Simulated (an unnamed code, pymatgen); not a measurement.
# Powder patterns of Mg₂MnCdN with pymatgen

Aim: the powder lines of Mg2MnCdN, from the structure by a short script. The structure is made up (other elements in a known structure type) and was relaxed with DFT (PBE) in that symmetry; it need not be stable.

Library: pymatgen 2026.9.24; kinematic powder X-ray diffraction, neutral independent atoms without anomalous dispersion, Lorentz-polarisation factor of an unpolarised beam without monochromator.

## Run 1: X-rays of λ = 1.2398 Å

Contents of run.py:

```python
from pymatgen.analysis.diffraction.xrd import XRDCalculator
from pymatgen.core import Lattice, Structure

s = Structure.from_spacegroup(
    "P4/mmm", Lattice.tetragonal(4.16571, 4.92425),
    ["Cd", "Mn", "Mg", "N"],
    [[0.5, 0.5, 0],
     [0, 0, 0],
     [0, 0.5, 0.5],
     [0.5, 0.5, 0.5]], tol=1e-3)
print(s.composition.formula, "|", len(s), "sites | density %.3f g/cm^3" % s.density)
calc = XRDCalculator(wavelength=1.2398)
pat = calc.get_pattern(s, two_theta_range=(5, 75))
rows = sorted(zip(pat.y, pat.x, pat.d_hkls, pat.hkls), key=lambda r: -r[0])[:25]
print("the strongest lines\n     I   2theta       d  hkl")
for i, tt, d, hkls in rows:
    print("%6.1f %8.3f %7.4f  " % (i, tt, d) + " ".join("(" + " ".join(map(str, h["hkl"])) + ")x%d" % h["multiplicity"] for h in hkls))
```

```console
$ python run.py
```

```text
Mg2 Mn1 Cd1 N1 | 5 sites | density 4.469 g/cm^3
the strongest lines
     I   2theta       d  hkl
 100.0   28.391  2.5279  (1 1 1)x8
  35.8   34.629  2.0829  (2 0 0)x4
  32.4   14.464  4.9242  (0 0 1)x2
  31.0   24.297  2.9456  (1 1 0)x4
  29.6   29.165  2.4621  (0 0 2)x2
  29.4   45.888  1.5902  (2 0 2)x8
  21.9   58.304  1.2726  (3 1 1)x16
  21.7   17.116  4.1657  (1 0 0)x4
  16.9   51.232  1.4338  (1 1 3)x8
  16.4   38.312  1.8891  (1 1 2)x8
  12.7   58.741  1.2639  (2 2 2)x8
  11.5   37.707  1.9183  (2 0 1)x8
  11.2   49.783  1.4728  (2 2 0)x4
   9.7   74.225  1.0274  (3 1 3)x16
   8.0   22.480  3.1804  (1 0 1)x8
   7.1   34.011  2.1196  (1 0 2)x8
   6.5   71.596  1.0598  (2 0 4)x8
   5.8   64.511  1.1615  (3 1 2)x16
   4.7   38.872  1.8630  (2 1 0)x8
   4.6   56.144  1.3173  (3 1 0)x8
   4.4   49.324  1.4856  (2 1 2)x16
   4.2   52.121  1.4110  (2 2 1)x8
   3.5   41.681  1.7424  (2 1 1)x16
   3.0   57.480  1.2892  (2 0 3)x8
   3.0   73.060  1.0414  (4 0 0)x4
```

Run time: 1.1 s on 4 threads of Arm Neoverse V2, on a shared host, peak memory 0.17 GiB.

25 lines are printed; the strongest is 111 at 28.39° (d = 2.528 Å).

## Run 2: X-rays of λ = 1.2398 Å

Changes to run.py:

```diff
@@ -12 +12 @@
-calc = XRDCalculator(wavelength=1.2398)
+calc = XRDCalculator(wavelength=1.2398, debye_waller_factors={"Cd": 0.74, "Mn": 0.94, "Mg": 1.06, "N": 1.1})
```

```console
$ python run.py
```

```text
Mg2 Mn1 Cd1 N1 | 5 sites | density 4.469 g/cm^3
the strongest lines
     I   2theta       d  hkl
 100.0   28.391  2.5279  (1 1 1)x8
  34.6   34.629  2.0829  (2 0 0)x4
  34.2   14.464  4.9242  (0 0 1)x2
  31.7   24.297  2.9456  (1 1 0)x4
  29.4   29.165  2.4621  (0 0 2)x2
  26.5   45.888  1.5902  (2 0 2)x8
  22.8   17.116  4.1657  (1 0 0)x4
  18.0   58.304  1.2726  (3 1 1)x16
  15.9   38.312  1.8891  (1 1 2)x8
  14.7   51.232  1.4338  (1 1 3)x8
  11.3   37.707  1.9183  (2 0 1)x8
  10.4   58.741  1.2639  (2 2 2)x8
   9.8   49.783  1.4728  (2 2 0)x4
   8.4   22.480  3.1804  (1 0 1)x8
   7.1   34.011  2.1196  (1 0 2)x8
   6.9   74.225  1.0274  (3 1 3)x16
   4.7   64.511  1.1615  (3 1 2)x16
   4.7   71.596  1.0598  (2 0 4)x8
   4.6   38.872  1.8630  (2 1 0)x8
   4.1   49.324  1.4856  (2 1 2)x16
   4.0   56.144  1.3173  (3 1 0)x8
   3.8   52.121  1.4110  (2 2 1)x8
   3.5   41.681  1.7424  (2 1 1)x16
   2.7   57.480  1.2892  (2 0 3)x8
   2.3   60.470  1.2311  (0 0 4)x2
```

Run time: 1.1 s on 4 threads of Arm Neoverse V2, on a shared host, peak memory 0.17 GiB.

25 lines are printed; the strongest is 111 at 28.39° (d = 2.528 Å).

## Run 3: X-rays of λ = 1.2398 Å

Changes to run.py:

```diff
@@ -12 +12 @@
-calc = XRDCalculator(wavelength=1.2398, debye_waller_factors={"Cd": 0.74, "Mn": 0.94, "Mg": 1.06, "N": 1.1})
+calc = XRDCalculator(wavelength=1.2398, debye_waller_factors={"Cd": 1.48, "Mn": 1.88, "Mg": 2.12, "N": 2.2})
```

```console
$ python run.py
```

```text
Mg2 Mn1 Cd1 N1 | 5 sites | density 4.469 g/cm^3
the strongest lines
     I   2theta       d  hkl
 100.0   28.391  2.5279  (1 1 1)x8
  36.0   14.464  4.9242  (0 0 1)x2
  33.4   34.629  2.0829  (2 0 0)x4
  32.5   24.297  2.9456  (1 1 0)x4
  29.2   29.165  2.4621  (0 0 2)x2
  23.9   17.116  4.1657  (1 0 0)x4
  23.8   45.888  1.5902  (2 0 2)x8
  15.3   38.312  1.8891  (1 1 2)x8
  14.8   58.304  1.2726  (3 1 1)x16
  12.8   51.232  1.4338  (1 1 3)x8
  11.0   37.707  1.9183  (2 0 1)x8
   8.8   22.480  3.1804  (1 0 1)x8
   8.6   49.783  1.4728  (2 2 0)x4
   8.4   58.741  1.2639  (2 2 2)x8
   7.0   34.011  2.1196  (1 0 2)x8
   5.0   74.225  1.0274  (3 1 3)x16
   4.5   38.872  1.8630  (2 1 0)x8
   3.9   64.511  1.1615  (3 1 2)x16
   3.8   49.324  1.4856  (2 1 2)x16
   3.5   41.681  1.7424  (2 1 1)x16
   3.5   56.144  1.3173  (3 1 0)x8
   3.4   52.121  1.4110  (2 2 1)x8
   3.4   71.596  1.0598  (2 0 4)x8
   2.3   57.480  1.2892  (2 0 3)x8
   1.9   60.470  1.2311  (0 0 4)x2
```

It took 1.1 s on 4 threads of Arm Neoverse V2, on a shared host, peak memory 0.17 GiB.

25 lines are printed; the strongest is 111 at 28.39° (d = 2.528 Å).

## Run 4: X-rays of λ = 1.2398 Å

Changes to run.py:

```diff
@@ -12 +12 @@
-calc = XRDCalculator(wavelength=1.2398, debye_waller_factors={"Cd": 1.48, "Mn": 1.88, "Mg": 2.12, "N": 2.2})
+calc = XRDCalculator(wavelength=1.2398, debye_waller_factors={"Cd": 2.96, "Mn": 3.76, "Mg": 4.24, "N": 4.4})
```

```console
$ python run.py
```

```text
Mg2 Mn1 Cd1 N1 | 5 sites | density 4.469 g/cm^3
the strongest lines
     I   2theta       d  hkl
 100.0   28.391  2.5279  (1 1 1)x8
  40.1   14.464  4.9242  (0 0 1)x2
  34.1   24.297  2.9456  (1 1 0)x4
  31.2   34.629  2.0829  (2 0 0)x4
  28.9   29.165  2.4621  (0 0 2)x2
  26.3   17.116  4.1657  (1 0 0)x4
  19.3   45.888  1.5902  (2 0 2)x8
  14.2   38.312  1.8891  (1 1 2)x8
  10.5   37.707  1.9183  (2 0 1)x8
  10.0   58.304  1.2726  (3 1 1)x16
   9.7   22.480  3.1804  (1 0 1)x8
   9.7   51.232  1.4338  (1 1 3)x8
   6.9   34.011  2.1196  (1 0 2)x8
   6.6   49.783  1.4728  (2 2 0)x4
   5.6   58.741  1.2639  (2 2 2)x8
   4.3   38.872  1.8630  (2 1 0)x8
   3.4   41.681  1.7424  (2 1 1)x16
   3.2   49.324  1.4856  (2 1 2)x16
   2.8   52.121  1.4110  (2 2 1)x8
   2.6   56.144  1.3173  (3 1 0)x8
   2.6   64.511  1.1615  (3 1 2)x16
   2.6   74.225  1.0274  (3 1 3)x16
   1.8   71.596  1.0598  (2 0 4)x8
   1.8   57.480  1.2892  (2 0 3)x8
   1.4   44.378  1.6414  (0 0 3)x2
```

Time and hardware: 1.1 s on 4 threads of Arm Neoverse V2, with other jobs on the host, peak memory 0.17 GiB.

25 lines are printed; the strongest is 111 at 28.39° (d = 2.528 Å).

**Reading.** The cell of run 1 is tetragonal, P4/mmm. In the true structure no condition holds for general hkl: the lattice is primitive. The space group sets no further condition on zones or rows. Absences alone leave P4, P-4, P4/m, P422, P4mm, P-42m, P-4m2 and P4/mmm; intensities must choose among them.

[Logs are printed without paths, hosts, clocks, repeated set-up lines and the standing remarks that a program may print on its own settings, such as how far it seeks lower states.]

[A formula made up here can match a known compound.]
